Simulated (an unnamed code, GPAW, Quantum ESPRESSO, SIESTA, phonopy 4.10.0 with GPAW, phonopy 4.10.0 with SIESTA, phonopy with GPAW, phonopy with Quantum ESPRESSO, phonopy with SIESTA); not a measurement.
# KCd (Pm-3m): zone-centre modes from displaced atoms, part 2 of 2

Wanted: relaxed cell and Γ modes of KCd (Pm-3m), from more than one program.

Quantum ESPRESSO 7.5; DFT LDA, scalar-relativistic, plane waves, JTH PAW pseudopotentials (first level; the others are named where they enter).

So far, highest optical zone-centre mode (no LO-TO term) (cm⁻¹): step 5 (force constants by phonopy, Quantum ESPRESSO LDA (own cell)) 109.

The structure was built from a prototype and need not be the compound's stable phase.

**8. From forces to phonons, GPAW LDA (own cell)**

Level of this step: DFT LDA, scalar-relativistic, plane waves, GPAW PAW setups (phonopy 4.10.0 with GPAW).

The input, phonons.py:

```python
import numpy as np
import phonopy

ph = phonopy.load('phonopy_disp.yaml', produce_fc=False, is_nac=False)
f = np.load('forces.npy')
ph.forces = f - f.mean(axis=1, keepdims=True)
ph.produce_force_constants()
ph.symmetrize_force_constants()
ph.run_qpoints([[0, 0, 0]])
print('THz', np.round(ph.qpoints.frequencies[0], 3))
ph.set_irreps([0, 0, 0], degeneracy_tolerance=0.05)
ph.show_irreps()
```

Launch:

```sh
> python phonons.py
```

Output:

```text
THz [0.    0.    0.    3.221 3.221 3.221]

-------------------------------
  Irreducible representations
-------------------------------
q-point: [0. 0. 0.]
Point group: m-3m
Point group at q-point: m-3m

Original rotation matrices:

     1         2         3         4         5         6
 --------  --------  --------  --------  --------  --------
  1  0  0  -1  0  0   0 -1  0   0  1  0  -1  0  0   1  0  0
  0  1  0   0 -1  0   1  0  0  -1  0  0   0 -1  0   0  1  0
  0  0  1   0  0 -1   0  0  1   0  0 -1   0  0  1   0  0 -1

     7         8         9        10        11        12
 --------  --------  --------  --------  --------  --------
  0  1  0   0 -1  0   1  0  0  -1  0  0   0 -1  0   0  1  0
 -1  0  0   1  0  0   0 -1  0   0  1  0  -1  0  0   1  0  0
  0  0  1   0  0 -1   0  0 -1   0  0  1   0  0 -1   0  0  1

    13        14        15        16        17        18
 --------  --------  --------  --------  --------  --------
 -1  0  0   1  0  0   0  1  0   0 -1  0   0  0  1   0  0 -1
  0  1  0   0 -1  0   1  0  0  -1  0  0   1  0  0  -1  0  0
  0  0 -1   0  0  1   0  0 -1   0  0  1   0  1  0   0 -1  0

    19        20        21        22        23        24
 --------  --------  --------  --------  --------  --------
  0  0  1   0  0 -1   0  0  1   0  0 -1   0  0  1   0  0 -1
  0 -1  0   0  1  0  -1  0  0   1  0  0   0  1  0   0 -1  0
  1  0  0  -1  0  0   0 -1  0   0  1  0  -1  0  0   1  0  0

    25        26        27        28        29        30
 --------  --------  --------  --------  --------  --------
  0  0 -1   0  0  1   0  0 -1   0  0  1   0  0 -1   0  0  1
  1  0  0  -1  0  0   0 -1  0   0  1  0  -1  0  0   1  0  0
  0 -1  0   0  1  0  -1  0  0   1  0  0   0  1  0   0 -1  0

    31        32        33        34        35        36
 --------  --------  --------  --------  --------  --------
  0  0 -1   0  0  1   0  1  0   0 -1  0   1  0  0  -1  0  0
[...]
37        38        39        40        41        42
 --------  --------  --------  --------  --------  --------
[...]
43        44        45        46        47        48
 --------  --------  --------  --------  --------  --------
[...]
Transformation matrix:

 1.000  0.000  0.000
 0.000  1.000  0.000
 0.000  0.000  1.000

Rotation matrices after transformation matrix:

     E         i        C4        S4       C4^2       sgh
 --------  --------  --------  --------  --------  --------
[...]
C4        S4       C4^2       sgh       C2        sgd
 --------  --------  --------  --------  --------  --------
[...]
C4^2       sgh       C2        sgd       C3        S6
 --------  --------  --------  --------  --------  --------
[...]
C2        sgd       C3        S6        C4        S4
 --------  --------  --------  --------  --------  --------
[...]
C3        S6        C2        sgd       C3        S6
 --------  --------  --------  --------  --------  --------
[...]
C4        S4        C3        S6        C4        S4
 --------  --------  --------  --------  --------  --------
[...]
0  1  0   0 -1  0   0  0  1   0  0 -1   0  0  1   0  0 -1
  1  0  0  -1  0  0   1  0  0  -1  0  0   0 -1  0   0  1  0

    C3        S6        C2        sgd       C3        S6
 --------  --------  --------  --------  --------  --------
  0 -1  0   0  1  0  -1  0  0   1  0  0   0 -1  0   0  1  0
  0  0  1   0  0 -1   0  0  1   0  0 -1   0  0 -1   0  0  1
 -1  0  0   1  0  0   0  1  0   0 -1  0   1  0  0  -1  0  0

    C2        sgd       C3        S6        C4        S4
 --------  --------  --------  --------  --------  --------
 -1  0  0   1  0  0   0  1  0   0 -1  0   1  0  0  -1  0  0
  0  0 -1   0  0  1   0  0 -1   0  0  1   0  0 -1   0  0  1
  0 -1  0   0  1  0  -1  0  0   1  0  0   0  1  0   0 -1  0

Character table:

  1 (   0.000): T1u
    ( 3,   0.0) ( 3, 180.0) ( 1,   0.0) ( 1, 180.0) ( 1, 180.0) ( 1,   0.0)
    ( 1,   0.0) ( 1, 180.0) ( 1, 180.0) ( 1,   0.0) ( 1, 180.0) ( 1,   0.0)
    ( 1, 180.0) ( 1,   0.0) ( 1, 180.0) ( 1,   0.0) ( 0,   0.0) ( 0,   0.0)
    ( 1, 180.0) ( 1,   0.0) ( 0,   0.0) ( 0,   0.0) ( 1,   0.0) ( 1, 180.0)
    ( 0,   0.0) ( 0,   0.0) ( 1, 180.0) ( 1,   0.0) ( 0,   0.0) ( 0,   0.0)
    ( 1,   0.0) ( 1, 180.0) ( 0,   0.0) ( 0,   0.0) ( 1,   0.0) ( 1, 180.0)
    ( 0,   0.0) ( 0,   0.0) ( 1, 180.0) ( 1,   0.0) ( 0,   0.0) ( 0,   0.0)
    ( 1, 180.0) ( 1,   0.0) ( 0,   0.0) ( 0,   0.0) ( 1,   0.0) ( 1, 180.0)

  4 (   3.221): T1u
    ( 3,   0.0) ( 3, 180.0) ( 1,   0.0) ( 1, 180.0) ( 1, 180.0) ( 1,   0.0)
    ( 1,   0.0) ( 1, 180.0) ( 1, 180.0) ( 1,   0.0) ( 1, 180.0) ( 1,   0.0)
    ( 1, 180.0) ( 1,   0.0) ( 1, 180.0) ( 1,   0.0) ( 0,   0.0) ( 0,   0.0)
    ( 1, 180.0) ( 1,   0.0) ( 0,   0.0) ( 0,   0.0) ( 1,   0.0) ( 1, 180.0)
    ( 0,   0.0) ( 0,   0.0) ( 1, 180.0) ( 1,   0.0) ( 0,   0.0) ( 0,   0.0)
    ( 1,   0.0) ( 1, 180.0) ( 0,   0.0) ( 0,   0.0) ( 1,   0.0) ( 1, 180.0)
    ( 0,   0.0) ( 0,   0.0) ( 1, 180.0) ( 1,   0.0) ( 0,   0.0) ( 0,   0.0)
    ( 1, 180.0) ( 1,   0.0) ( 0,   0.0) ( 0,   0.0) ( 1,   0.0) ( 1, 180.0)
```

Worked out from the results:

```
highest optical zone-centre mode (no LO-TO term) : 107.5 cm⁻¹
lowest optical zone-centre mode                  : 107.5 cm⁻¹
```

No LO-TO term; unit eigenvectors of the mass-weighted matrix. Modes at Γ, with each element's share of the kinetic energy:

| mode | frequency (cm⁻¹) | symmetry | Cd % | K % |
| --- | --- | --- | --- | --- |
| 1 | 0.0 | T1u | 74 | 26 |
| 2 | 0.0 | T1u | 74 | 26 |
| 3 | 0.0 | T1u | 74 | 26 |
| 4 | 107.5 | T1u | 26 | 74 |
| 5 | 107.5 | T1u | 26 | 74 |
| 6 | 107.5 | T1u | 26 | 74 |

The highest optical mode goes from 108.6 cm⁻¹ in the first level to 107.5 cm⁻¹, in a cell 0.3 % larger.

**9. Side by side: Quantum ESPRESSO LDA JTH PAW 40 (own cell) and GPAW LDA 600 (own cell)**

Modes are matched by rank at each shared wavevector, so modes of unlike symmetry can be paired where their order differs.

Numbers from this step:

```yaml
root_mean_square_difference: 1.16 cm⁻¹
largest_difference: 1.16 cm⁻¹
```

Mode numbers are those of the first run; the acoustic modes at Γ are left out. Frequencies side by side, by row:

| q (reciprocal lattice) | mode | Quantum ESPRESSO LDA JTH PAW 40 (own cell) (cm⁻¹) | GPAW LDA 600 (own cell) (cm⁻¹) |
| --- | --- | --- | --- |
| 0 0 0 | 4 | 108.6 | 107.5 |
| 0 0 0 | 5 | 108.6 | 107.5 |
| 0 0 0 | 6 | 108.6 | 107.5 |

The largest difference on the solved modes is 1.16 cm⁻¹, 1.1 % of the first level's highest frequency.

**10. Forces on displaced atoms, SIESTA LDA DZP**

Strictly confined atomic orbitals (DZP) keep the basis small; forces then carry an error of the basis and a ripple from the real-space grid.

This step: DFT LDA, numerical atomic orbitals (DZP), PseudoDojo norm-conserving pseudopotentials converted to PSML (SIESTA 5.4.2).

The input, forces.py:

```python
import os
import numpy as np
from ase.io import read, write
from ase.units import Rydberg
from ase.calculators.siesta import Siesta
from ase.calculators.siesta.parameters import Species
from glob import glob

def calculator(label):
    return Siesta(label='siesta', directory=label, command='mpirun -n 4 siesta < PREFIX.fdf > PREFIX.out', xc='PW92', basis_set='DZP',
                  energy_shift=0.002 * Rydberg, mesh_cutoff=800 * Rydberg, spin='non-polarized', pseudo_path=os.path.abspath('pseudo'), symlink_pseudos=True,
                  species=[Species(symbol=e, basis_set='DZP', pseudopotential=e + '.psml') for e in ['Cd', 'K']],
                  fdf_arguments={'kgrid.MonkhorstPack': ['10 0 0 0.0', '0 10 0 0.0', '0 0 10 0.0'], 'SCF.DM.Tolerance': 1e-6, 'MaxSCFIterations': 200, 'SCF.MustConverge': True,
                                 'ElectronicTemperature': '0.1 eV', 'SCF.Mixer.Weight': 0.2, 'SCF.Mixer.History': 8, 'Diag.ParallelOverK': True,
                                 'Grid.CellSampling': ['0.5 0.5 0.0', '0.5 0.0 0.5', '0.0 0.5 0.5']})

forces = []
for name in sorted(glob('POSCAR-*')):
    atoms = read(name, format='vasp')
    atoms.calc = calculator(name.replace('POSCAR', 'disp'))
    forces.append(atoms.get_forces())
    print(name, 'energy', round(atoms.get_potential_energy(), 6), 'eV  largest force', round(float(abs(forces[-1]).max()), 5), 'eV/A', flush=True)
np.save('forces.npy', np.array(forces))
```

The input, POSCAR:

```
Cd K 
 1.0000000000000000
     4.0574733999999983    0.0000000000000000    0.0000000000000000
     0.0000000000000000    4.0574733999999983    0.0000000000000000
     0.0000000000000000    0.0000000000000000    4.0574733999999983
 Cd  K  
   1   1
Direct
  0.0000000000000000  0.0000000000000000  0.0000000000000000
  0.5000000000000000  0.5000000000000000  0.5000000000000000
```

The input, displace.py:

```python
import phonopy
from phonopy.interface.calculator import read_crystal_structure, write_supercells_with_displacements

cell, info = read_crystal_structure('POSCAR', interface_mode='vasp')
ph = phonopy.Phonopy(cell, supercell_matrix=[1, 1, 1], primitive_matrix='P')
ph.generate_displacements(distance=0.01)
write_supercells_with_displacements('vasp', ph.supercell, ph.supercells_with_displacements)
ph.save('phonopy_disp.yaml')
print(len(ph.supercells_with_displacements), 'displaced supercells of', len(ph.supercell), 'atoms')
```

Launch:

```sh
> python displace.py
> python forces.py
```

Output:

```text
POSCAR-001 energy -5582.938323 eV  largest force 0.01808 eV/A
POSCAR-002 energy -5582.938323 eV  largest force 0.01809 eV/A
```

Worked out from the results:

| Property | Result |
| --- | --- |
| net force left over, by displaced cell | 0, 1.00e-5 eV/Å |

The largest force component is 0.018 eV/Å.

**11. From forces to phonons, SIESTA LDA DZP**

phonons.py is that of step 8.

Launch:

```sh
> python phonons.py
```

Output:

```text
THz [0.    0.    0.    3.903 3.903 3.903]

-------------------------------
  Irreducible representations
-------------------------------
q-point: [0. 0. 0.]
Point group: m-3m
Point group at q-point: m-3m

Original rotation matrices:

     1         2         3         4         5         6
 --------  --------  --------  --------  --------  --------
  1  0  0  -1  0  0   0 -1  0   0  1  0  -1  0  0   1  0  0
  0  1  0   0 -1  0   1  0  0  -1  0  0   0 -1  0   0  1  0
  0  0  1   0  0 -1   0  0  1   0  0 -1   0  0  1   0  0 -1

     7         8         9        10        11        12
 --------  --------  --------  --------  --------  --------
[...]
13        14        15        16        17        18
 --------  --------  --------  --------  --------  --------
[...]
37        38        39        40        41        42
[...]
43        44        45        46        47        48
[...]
Transformation matrix:

 1.000  0.000  0.000
 0.000  1.000  0.000
 0.000  0.000  1.000

Rotation matrices after transformation matrix:

[...]
C4        S4       C4^2       sgh       C2        sgd
[...]
C4^2       sgh       C2        sgd       C3        S6
[...]
C2        sgd       C3        S6        C4        S4
[...]
C3        S6        C2        sgd       C3        S6
[...]
C4        S4        C3        S6        C4        S4
[...]
C3        S6        C2        sgd       C3        S6
 --------  --------  --------  --------  --------  --------
[...]
C2        sgd       C3        S6        C4        S4
 --------  --------  --------  --------  --------  --------
[...]
0  0 -1   0  0  1   0  0 -1   0  0  1   0  0 -1   0  0  1
  0 -1  0   0  1  0  -1  0  0   1  0  0   0  1  0   0 -1  0

Character table:

  1 (   0.000): T1u
    ( 3,   0.0) ( 3, 180.0) ( 1,   0.0) ( 1, 180.0) ( 1, 180.0) ( 1,   0.0)
    ( 1,   0.0) ( 1, 180.0) ( 1, 180.0) ( 1,   0.0) ( 1, 180.0) ( 1,   0.0)
    ( 1, 180.0) ( 1,   0.0) ( 1, 180.0) ( 1,   0.0) ( 0,   0.0) ( 0,   0.0)
[...]
4 (   3.903): T1u
[...]
( 0,   0.0) ( 0,   0.0) ( 1, 180.0) ( 1,   0.0) ( 0,   0.0) ( 0,   0.0)
    ( 1, 180.0) ( 1,   0.0) ( 0,   0.0) ( 0,   0.0) ( 1,   0.0) ( 1, 180.0)
```

Numbers from this step:

| Quantity | Value |
| --- | --- |
| highest optical zone-centre mode (no LO-TO term) | 130.2 cm⁻¹ |
| lowest optical zone-centre mode | 130.2 cm⁻¹ |

No LO-TO term; unit eigenvectors of the mass-weighted matrix. The modes at Γ (shares of kinetic energy by element, %):

| mode | frequency (cm⁻¹) | symmetry | Cd % | K % |
| --- | --- | --- | --- | --- |
| 1 | 0.0 | T1u | 74 | 26 |
| 2 | 0.0 | T1u | 74 | 26 |
| 3 | 0.0 | T1u | 74 | 26 |
| 4 | 130.2 | T1u | 26 | 74 |
| 5 | 130.2 | T1u | 26 | 74 |
| 6 | 130.2 | T1u | 26 | 74 |

The highest optical mode goes from 109 cm⁻¹ in the first level to 130 cm⁻¹ in the same cell.

**12. The two compared: Quantum ESPRESSO LDA JTH PAW 40 (own cell) and SIESTA LDA DZP**

Numbers from this step:

- root-mean-square difference: 21.59 cm⁻¹
- largest difference: 21.59 cm⁻¹

Optical modes, paired by symmetry label. Frequencies side by side, by row:

| q (reciprocal lattice) | mode | Quantum ESPRESSO LDA JTH PAW 40 (own cell) (cm⁻¹) | SIESTA LDA DZP (cm⁻¹) |
| --- | --- | --- | --- |
| 0 0 0 | 4 | 108.6 | 130.2 |
| 0 0 0 | 5 | 108.6 | 130.2 |
| 0 0 0 | 6 | 108.6 | 130.2 |

The largest difference on the solved modes is 21.6 cm⁻¹, 20 % of the first level's highest frequency, on a mode that goes from 109 to 130 cm⁻¹. With one functional a miss of this size is no scatter between programs: it points to the atomic-orbital basis or the pseudopotentials of the second run.

**13. The ladder**

Results are set side by side.

Optical modes at the zone centre, no LO-TO term. Levels:

| level | volume (Å³/atom) | highest (cm⁻¹) | median (cm⁻¹) | lowest optical (cm⁻¹) | imaginary modes |
| --- | --- | --- | --- | --- | --- |
| Quantum ESPRESSO LDA JTH PAW 40 (own cell) | 33.4 | 108.6 | 108.6 | 108.6 | 0 |
| GPAW LDA 600 (own cell) | 33.51 | 107.5 | 107.5 | 107.5 | 0 |
| SIESTA LDA DZP | 33.4 | 130.2 | 130.2 | 130.2 | 0 |

The highest mode spans 107.5 to 130.2 cm⁻¹ over the rows.

**14. What came out**

| Item | Value |
| --- | --- |
| space group after relaxation | Pm-3m |
| highest and lowest optical mode, Quantum ESPRESSO LDA JTH PAW 40 (own cell) | 109 and 109 cm⁻¹ |
| highest and lowest optical mode, GPAW LDA 600 (own cell) | 108 and 108 cm⁻¹ |
| highest and lowest optical mode, SIESTA LDA DZP | 130 and 130 cm⁻¹ |
| highest optical zone-centre mode (no LO-TO term) (first level) | 108.6 cm⁻¹ |

With Quantum ESPRESSO LDA the optical modes of KCd at the zone centre lie at 109 cm⁻¹, so it is stable at Γ. In the first level's cell, SIESTA LDA DZP misses Quantum ESPRESSO LDA JTH PAW 40 by 20 % of its highest frequency (root mean square). Each in its own relaxed cell, GPAW LDA 600 misses Quantum ESPRESSO LDA JTH PAW 40 by 1.1 % of its highest frequency (root mean square). GPAW LDA 600 (own cell) and SIESTA LDA DZP stand 21 % apart by the same measure. Where modes are paired by rank, a crossing of modes can hide larger changes than these shares show. No row of the table has an imaginary mode at the zone centre; other wavevectors were not solved. These are harmonic frequencies at zero temperature: anharmonic shifts and linewidths and thermal expansion are left out. In a metal the frequencies hang on the k mesh and the smearing, most of all near Kohn anomalies. The runs are without spin polarisation, although the cell has an odd electron count or an open d or f shell, so a magnetic state was not tested. The unnamed code's run uses PAW files made for PBE under another functional. The structure is a hypothetical one, built on a prototype. The electrons are smeared by 0.1 eV in the forces, which acts like an electron temperature; in a metal or semimetal, modes can move by several per cent with it and with the k mesh.

[Host names and launcher messages were left out of these logs when they were recorded.]

[Logs are printed without paths, hosts, clocks, repeated set-up lines and the standing remarks that a program may print on its own settings, such as how far it seeks lower states.]

[Hosts, paths, dates, database ids (printed as entryN), source tags and the programs' standing remarks are cut or masked in the printed files.]
